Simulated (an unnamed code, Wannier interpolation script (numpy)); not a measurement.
**2H NiS2 monolayer: spin Hall conductivity from Wannier functions**

Wanted: a Wannier model of 2H NiS2 monolayer with spin–orbit coupling and its spin Hall conductivity.

Program: the unnamed code. Level of theory: PBE, plane waves, spinors with spin–orbit coupling; Wannier interpolation. Results are calculated unless marked as measured.

### Step 1. Set-up

The cell holds 3 atoms: 1 Ni and 2 S. Its edges and angles: a = 2.917 Å, b = 2.917 Å, c = 15.970 Å, α = 90.0°, β = 90.0°, γ = 120.0°. own sheet built from covalent radii, 13 A of vacuum; start for a relaxation. Vacuum lies along c.

 

### Step 2. Coarse relaxation

The built sheet is only a guess, so atoms and in-plane cell are relaxed first, cheaply: no spin–orbit coupling and a coarse mesh. The height of the cell is held.

The input, input.yaml:

```yaml
crystal:
  lattice:
    - [2.91746, 0.0, 0.0]
    - [-1.45873, 2.526594, 0.0]
    - [0.0, 0.0, 15.97]
  atoms:
    - { symbol: Ni, position: [0.0, 0.0, 0.5] }
    - { symbol: S, position: [0.33333333, 0.66666667, 0.59286064] }
    - { symbol: S, position: [0.33333333, 0.66666667, 0.40713936] }
kpoints:
  mp_grid: { grid: [7, 7, 1] }
scf:
  occupations: { method: fermi_dirac, width: 0.05 }
  max_iter: 100
hamiltonian:
  xc: pbe
relax:
  adjacent_minimum: "off"
  f_tol: 0.05
  max_steps: 40
  cell: { fix: [c, alpha, beta] }
```

Run with:

```bash
> dft run input.yaml --threads 4 --pin off --max-ram 10240MiB --backend cpu --events-out ev --progress --plain --runs-dir out
```

Numbers of over 12 decimals in the logs are rounded to 6 here.

The log of the run:

```text
Engine: dft, aarch64-unknown-linux-gnu
Pseudopotentials: kind: paw
Pseudopotential: Ni, paw, valence charge 18, recommended cutoff 420 eV (normal), Ni.paw
Pseudopotential: S, paw, valence charge 6, recommended cutoff 420 eV (normal), S.paw
Functional definition: PBE
  parameter kappa = 0.804
  parameter beta = 0.066725
  exchange = pbe_x(kappa = kappa, mu = beta*pi^2/3)
[...]
F+E_penalty+E_count = -7644.03358778 eV   max|allowed force component| = 4.885e-2 eV/Å   (the final SCF, on the basis selected at the relaxed cell)
  cell:  # Å, volume = 172.4137 Å³
    - [3.530759, 3.4044938761885205e-17, 0]
    - [-1.765379, 3.057727, 0]
    - [0, 0, 15.97]
  atoms:
    - { symbol: Ni, position: [3.7007434429898756e-17, 3.2895496857430816e-17, 0.500000] }
    - { symbol: S, position: [0.333333, 0.666667, 0.566751] }
    - { symbol: S, position: [0.333333, 0.666667, 0.433249] }
[key lines of the parts left out:]
SCF converged after 7 iterations
Free energy (F): -7644.033588 eV
Fermi energy:    0.172263 eV
P = ⅓ Tr σ = -0.0476 GPa (-0.476 kbar)
```

The job ended after 8 s (4 threads of Arm Neoverse V2, shared host; peak memory 0.4 GiB; 27 s of CPU time).

The steps of the relaxation:

| step | energy less that of the first step (eV) | largest force component (eV/Å) | pressure (GPa) | volume (Å³) |
| --- | --- | --- | --- | --- |
| 1 | 0.0000 | 0.5764 | 4.39 | 117.72 |
| 2 | -0.2301 | 0.2125 | 1.46 | 127.56 |
| 3 | -0.4095 | 0.2438 | 0.28 | 139.82 |
| 4 | -0.4856 | 0.2236 | -0.27 | 151.75 |
| 5 | -0.5278 | 0.2594 | -0.46 | 160.27 |
| 6 | -0.1945 | 3.1378 | 0.69 | 174.25 |
| 7 | -0.5318 | 0.1502 | -0.20 | 160.14 |
| 8 | -0.5349 | 0.0443 | 0.03 | 161.36 |
| 9 | -0.5350 | 0.0015 | -0.09 | 161.67 |
| 10* | -0.6288 | 0.0128 | 0.82 | 161.67 |
| 11 | -0.6592 | 0.0284 | 0.37 | 166.92 |
| 12 | -0.6705 | 0.0983 | 0.14 | 172.43 |
| 13 | -0.6708 | 0.0485 | -0.04 | 172.41 |
| 14* | -0.6713 | 0.0488 | -0.05 | 172.41 |

Relaxation steps marked * repeat the geometry before them on a plane-wave basis chosen anew for their cell, so energy and pressure can jump there. Relaxation step 6 was tried and not accepted.

The run keeps the 12 symmetry operations that it works with, so distortions that break them were not tested.

| cell as run | before | after | change |
| --- | --- | --- | --- |
| a (Å) | 2.917 | 3.531 | +21.0 % |
| b (Å) | 2.917 | 3.531 | +21.0 % |

The atoms that moved most (Å, along periodic axes as changes of fractional coordinates times the final cell, across vacuum about the mean position):

| atom | dx | dy | dz | length |
| --- | --- | --- | --- | --- |
| S2 | 0.000 | 0.000 | -0.417 | 0.417 |
| S3 | 0.000 | 0.000 | 0.417 | 0.417 |

The relaxed structure:

```xyz
3
Lattice="3.5308 0.0000 0.0000 -1.7654 3.0577 0.0000 0.0000 0.0000 15.9700" Properties=species:S:1:pos:R:3
Ni    0.0000    0.0000    7.9850
S     0.0000    2.0385    9.0510
S     0.0000    2.0385    6.9190
```

### Step 3. Relaxation

A finer mesh and a tighter force limit carry the relaxation on; a new start also renews the basis for the changed cell.

The input, input.yaml:

```yaml
crystal:
  lattice:
    - [3.5307588201, 0.0, 0.0]
    - [-1.7653794101, 3.0577268329, 0.0]
    - [0.0, 0.0, 15.97]
  atoms:
    - { symbol: Ni, position: [0.0, 0.0, 0.5] }
    - { symbol: S, position: [0.3333333333, 0.6666666667, 0.5667510851] }
    - { symbol: S, position: [0.3333333333, 0.6666666667, 0.4332489149] }
kpoints:
  mp_grid: { grid: [8, 8, 1] }
scf:
  occupations: { method: fermi_dirac, width: 0.05 }
  max_iter: 100
hamiltonian:
  xc: pbe
relax:
  adjacent_minimum: "off"
  f_tol: 0.01
  max_steps: 60
  cell: { fix: [c, alpha, beta] }
```

The log of the run:

```text
[...]
Crystal: 3 atoms, lattice volume = 172.414 Å³
Basis set: ecut = 420 eV, 3311 PW (Γ), exchange–correlation on 48×48×216 points (8 copies of the dense FFT grid, shifted against one another)
Bands: 19, of which v1, the nominal top of the filled ones, is band 15 counted from 1 (14 counted from 0)
Symmetry: 12 space group operations
[...]
k-points: 10 of 64 (time reversal used)
[...]
P = ⅓ Tr σ = 0.0089 GPa (0.089 kbar)
--- Relaxed structure (3 steps of the walk, 3 accepted, 1 SCFs on fresh bases) ---
[...]
cell:  # Å, volume = 172.6201 Å³
    - [3.532872, 2.8884781234663875e-11, 0.0]
    - [-1.766436, 3.059557, 0.0]
    - [0.0, 0.0, 15.97]
  atoms:
    - { symbol: Ni, position: [0.0, -2.878355989888596e-17, 0.500000] }
    - { symbol: S, position: [0.333333, 0.666667, 0.566547] }
    - { symbol: S, position: [0.333333, 0.666667, 0.433453] }
[key lines of the parts left out:]
SCF converged after 7 iterations
Free energy (F): -7644.032529 eV
Fermi energy:    0.171049 eV
```

The job ended after 2.8 s (4 threads; peak memory 0.4 GiB).

Little changed from the start: no atom moved by 0.005 Å and no cell edge by 0.1 %.

The relaxations use PAW potentials, the runs below norm-conserving ones.

### Step 4. SCF on spinors

Without spin–orbit coupling the spin Hall conductivity of a non-magnetic crystal vanishes, so the run uses two-component states. It also sets the energy scale for the windows of the Wannier step. A path through the zone is solved too, as a test for the model.

The input, input.yaml:

```yaml
crystal:
  lattice:
    - [3.5328717297, 0.0, 0.0]
    - [-1.7664358649, 3.0595566662, 0.0]
    - [0.0, 0.0, 15.97]
  atoms:
    - { symbol: Ni, position: [0.0, 0.0, 0.5] }
    - { symbol: S, position: [0.3333333333, 0.6666666667, 0.5665466181] }
    - { symbol: S, position: [0.3333333333, 0.6666666667, 0.4334533819] }
kpoints:
  mp_grid: { grid: [7, 7, 1] }
  band_path:
    path:
      - [0.0, 0.0, 0.0]
      - [0.5, 0.0, 0.0]
      - [0.3333333333, 0.3333333333, 0.0]
      - [0.0, 0.0, 0.0]
    npoints: 15
scf:
  occupations: { method: fermi_dirac, width: 0.05 }
  n_extra_bands: 8
  max_iter: 120
hamiltonian:
  xc: pbe
  pseudopotentials: { kind: nc_fr }
magnetization:
  noncollinear: true
  spin_orbit: true
basis:
  ecutwfc: 1070.0
output:
  write_bands: true
  eigenvalues: true
checkpoint:
  write: ck
```

The log of the run:

```text
Warning: basis.ecutwfc = 1070 eV is below the records' recommended 1333.357926 eV, and the density's cutoff is lower with it unless basis.ecutrho_ratio is high enough to keep the records' density cutoff: compare with a run at a higher cutoff
[...]
non-collinear run that drives no moment, with spin-orbit: no starting moment large enough to seed its density (crystal.atoms[].spin), no starting occupations that ask for one, no magnetisation constraint and no magnetic field, so the semilocal B_xc is pinned to zero
Crystal: 3 atoms, lattice volume = 172.620 Å³
Basis set: ecut = 1070 eV, 13765 PW (Γ)
Bands: 38, of which v1, the nominal top of the filled ones, is band 30 counted from 1 (29 counted from 0)
Symmetry: 12 space group operations + 12 with time reversal
[...]
k-points: 8 of 49 (time reversal used)
Projection manifold: j_resolved (fully-relativistic pseudo-atomic orbitals)
[...]
SCF iter   1: F=—  HF=-5167.490350 eV  |F-HF|=—  |Δ(HF+E_count)|=         —  Δρ=7.19e-2  dr2=9.90e0  dr2_m=0.00e0 (ungated)  ethr=3.10e-3  |M|=0.00e0 ∫|m|=0.00e0 μB  |m|>n=0.0e0 m-floor=0.0e0 τ_xc=0.0e0  β_m=1.00  ⟨swp⟩=14.9  Hψ=2329  notcnv=0
[...]
spin=Noncollinear: LDOS preconditioning applied to the charge; magnetization (m_x, m_y, m_z) channels mix plain (no charge-response kernel on spin).
SCF iter   2: F=—  HF=-5165.545597 eV  |F-HF|=—  |Δ(HF+E_count)|=    1.94e0  Δρ=2.76e-2  dr2=1.70e-1  dr2_m=0.00e0 (ungated)  ethr=3.10e-3  |M|=0.00e0 ∫|m|=0.00e0 μB  |m|>n=0.0e0 m-floor=0.0e0 τ_xc=0.0e0  β_m=0.96  ⟨swp⟩=5.5  Hψ=872  notcnv=0  defer=16
[...]
SCF iter   7: F=-5165.875592 eV  HF=-5165.875592 eV  |F-HF|=1.06e-7  |Δ(HF+E_count)|=   4.02e-6  Δρ=6.65e-6  dr2=8.14e-8  dr2_m=0.00e0 (ungated)  ethr=3.33e-10  |M|=0.00e0 ∫|m|=0.00e0 μB  |m|>n=0.0e0 m-floor=0.0e0 τ_xc=0.0e0  ⟨swp⟩=14.8  Hψ=1558  notcnv=0
SCF 1 converged in 7 iterations: F = -5165.875592 eV  dr2 = 8.14e-8
NSCF: frozen V_eff on 46 k-points
SCF converged after 7 iterations
Magnetization: |M| = 0.0000 μB,  M = (+0.0000, +0.0000, +0.0000) μB
Absolute magnetization: 0.0000 μB (∫|m|)
  site 0: m = (+0.0000, +0.0000, +0.0000) μB, |m| = 0.0000 μB  (R = 0.95 Å)
  site 1: m = (+0.0000, +0.0000, +0.0000) μB, |m| = 0.0000 μB  (R = 0.88 Å)
  site 2: m = (+0.0000, +0.0000, +0.0000) μB, |m| = 0.0000 μB  (R = 0.88 Å)
Free energy (F): -5165.875592 eV
[...]
Internal energy: -5165.863206 eV  (E = F + TS)
E sigma→0 (E₀):  -5165.869399 eV
Entropy (-TS):   -0.012386 eV (-4.129 meV/atom)
Fermi energy:    0.200105 eV
[...]
--- Band table (eV; the first three rows and the last of 8) ---
  k-point 0: bands = [... 26 lower, 0.2237, 0.2237, 0.2865, 0.2865, 0.3772, 0.3772, 0.3932, 0.3932, ... 4 higher]
  k-point 1: bands = [... 26 lower, -0.3404, -0.3404, -0.1765, -0.1765, 0.4384, 0.4384, 0.7059, 0.7059, ... 4 higher]
  k-point 2: bands = [... 26 lower, -1.1681, -1.1681, -0.8582, -0.8582, 0.6375, 0.6375, 1.3395, 1.3395, ... 4 higher]
  k-point 7: bands = [... 26 lower, -1.9759, -1.9338, -1.2450, -1.0678, 0.2398, 0.2785, 2.1377, 2.1511, ... 4 higher]
```

Elapsed: 39 s, on 4 threads; peak memory 2 GiB; 2.5 min of CPU time.

In the SCF lines HF is the Harris–Foulkes energy and dr2 the Hartree energy of the density residual, in eV; the loop may stop once dr2 is under the threshold and the program's other checks hold. Hψ counts applications of the Hamiltonian.

Numbers from this step:

* Fermi energy: 0.2001 eV

The run, held to time reversal, converged; its Fermi energy lies at 0.20 eV on this program's zero.

The cutoff lies under the one recommended for these potentials, to save time; total energies need not be converged at it.

### Step 5. Topological invariants

The run restarts from the converged density, follows the filled states over planes of the zone, and reads parities where the symmetry of the state allows it.

input.yaml, the sections that differ from step 4:

```yaml
kpoints:
  mp_grid: { grid: [7, 7, 1] }
checkpoint:
  read: ck
output:
  topological_invariants: true
# crystal, scf, hamiltonian, magnetization, basis: as in step 4
```

The log of the run:

```text
[...]
Crystal: 3 atoms, lattice volume = 172.620 Å³
Basis set: ecut = 1070 eV, 13765 PW (Γ)
Bands: 38, of which v1, the nominal top of the filled ones, is band 30 counted from 1 (29 counted from 0)
Symmetry: 12 space group operations + 12 with time reversal
[...]
k-points: 8 of 49 (time reversal used)
[...]
smallest direct gap kept (no minimum is searched for): 0.0842 eV, known to 3.3e-3 eV, at k = (0.0089, 0.0089, 0.0000) in reciprocal vectors
  plane       ν
  k3 = 0      –   in a cell that reaches it, or an image of one, bands 30 and 31 are not found separated: smallest gap kept 0.0842 eV, known to 3.3e-3 eV, at k = (0.0089, 0.0089, 0.0000) in reciprocal vectors
[key lines of the parts left out:]
Converged-ψ floor refinement (derivative, response, wavefunction or occupation consumer): ⟨swp⟩=6.6  Hψ=2508  notcnv=0
SCF converged after 3 iterations
Magnetization: |M| = 0.0000 μB,  M = (+0.0000, +0.0000, +0.0000) μB
Free energy (F): -5165.875592 eV
Fermi energy:    0.199956 eV
```

Elapsed: 35 s, on 4 threads; peak memory 1.8 GiB; 2.2 min of CPU time.

Planes of the zone:

| normal | place | result |
| --- | --- | --- |
| b3 | centre | bands touch or are unresolved |

The lowest 30 bands and the next ones touch, or come too close for this mesh to tell, so no index of the whole zone is read.

### Step 6. Overlaps and projections

Hall sums need up to millions of k-points, far too many to solve directly. Wannier functions carry the Hamiltonian from a coarse mesh to any point. States in the frozen window are kept exactly on the mesh, and the wide outer window gives the s and p orbitals states to project on.

Trial orbitals: Ni 4s, Ni 3d, S 3s and S 3p (28 spinor functions). The windows are counted from the Fermi energy of the run before: outer to 10.4 eV above it, frozen to 1.8 eV.

Changes to input.yaml since step 5:

```diff
@@ -25,3 +25,12 @@
   read: ck
+  post_process_only: true
 output:
-  topological_invariants: true
+  wannier:
+    kmesh: [5, 5, 1]
+    projections:
+      - { species: Ni, l: s, shell: 4 }
+      - { species: Ni, l: d, shell: 3 }
+      - { species: S, l: s, shell: 3 }
+      - { species: S, l: p, shell: 3 }
+    seedname: w
+    disentanglement: { window: [-17.13, 10.56], frozen_window: [-17.13, 1.97] }
```

The log of the run:

```text
[...]
Crystal: 3 atoms, lattice volume = 172.620 Å³
Basis set: ecut = 1070 eV, 13765 PW (Γ)
Bands: 38, of which v1, the nominal top of the filled ones, is band 30 counted from 1 (29 counted from 0)
Symmetry: 12 space group operations + 12 with time reversal
[...]
k-points: 8 of 49 (time reversal used)
Projection manifold: j_resolved (fully-relativistic pseudo-atomic orbitals)
[...]
SCF 1: post-processed at a frozen density
[...]
WARN: eigensolver did not converge (k=0): 2 band(s) unlocked after 20 sweeps at ethr=1.84e-12 eV (storage-precision floor; scheduled 1.00e-12 eV) (lowest unlocked band 36, counted from 0; max residual 1.75e-3 eV among the unlocked bands, 1.75e-3 eV over every band; other slots of this pass that fall short are told together in one closing line; warning suppressed until the next SCF loop or pass starts)
WARN: eigensolver did not converge in 8 slots of this pass, the one above among them; of largest residual over every band (k=4): 4 band(s) unlocked (lowest unlocked band 34, counted from 0; max residual 1.66e-2 eV among the unlocked bands, 1.66e-2 eV over every band); of lowest unlocked band (k=1): band 34
the Wannier pass solved 8 of the 25 points of its mesh, and has the states at the others by symmetry: states obtained by the crystal's operations at points that were solved too leave a residual of 7.68e-13 eV (read by the count's bands and the next), within 1.11e-5 eV
[...]
post-processed at a frozen density (a non-self-consistent diagonalisation pass)
Frozen density: held to its close (this run's Kohn–Sham map moves it by 1.006 times the closing residual that it is held to, a close tighter than 2.5e-8 e/Å³ being held as that figure; up to 4 times is held)
Magnetization: |M| = 0.0000 μB,  M = (+0.0000, +0.0000, +0.0000) μB
Absolute magnetization: 0.0000 μB (∫|m|)
  site 0: m = (+0.0000, +0.0000, +0.0000) μB, |m| = 0.0000 μB  (R = 0.95 Å)
  site 1: m = (+0.0000, +0.0000, +0.0000) μB, |m| = 0.0000 μB  (R = 0.88 Å)
  site 2: m = (+0.0000, +0.0000, +0.0000) μB, |m| = 0.0000 μB  (R = 0.88 Å)
Free energy (F): -5165.875592 eV
[...]
Internal energy: -5165.863206 eV  (E = F + TS)
E sigma→0 (E₀):  -5165.869399 eV
Entropy (-TS):   -0.012386 eV (-4.129 meV/atom)
Fermi energy:    0.200105 eV
[...]
--- Band table (eV; the first three rows and the last of 8) ---
  k-point 0: bands = [... 26 lower, 0.2237, 0.2237, 0.2865, 0.2865, 0.3772, 0.3772, 0.3932, 0.3932, ... 4 higher]
  k-point 1: bands = [... 26 lower, -0.3404, -0.3404, -0.1765, -0.1765, 0.4384, 0.4384, 0.7059, 0.7059, ... 4 higher]
  k-point 2: bands = [... 26 lower, -1.1681, -1.1681, -0.8582, -0.8582, 0.6375, 0.6375, 1.3395, 1.3395, ... 4 higher]
  k-point 7: bands = [... 26 lower, -1.9759, -1.9338, -1.2450, -1.0678, 0.2398, 0.2785, 2.1377, 2.1511, ... 4 higher]
```

Run time: 43 s. Hardware: 4 threads; peak memory 1.8 GiB; 2.8 min of CPU time.

The run warns that some states missed the solver's threshold; the test on the path below shows whether that reached the model.

The run wrote the overlaps, projections and energies for the next step.

(Part 1 of 2 ends here.)

[Logs and program files are shortened in this print: banners, set-up blocks, solver, clock and traceback lines can be left out without a mark of their own.]

[Logs are printed without paths, hosts, clocks, repeated set-up lines and the standing remarks that a program may print on its own settings, such as how far it seeks lower states.]

[Hosts, paths, dates, database ids (printed as entryN), source tags and the programs' standing remarks are cut or masked in the printed files.]

[Where a cell is said to come from a database of computed structures, the database is the Materials Project.]

[Lattice constants of own cells that a recipe calls measured were typed without a cited source.]
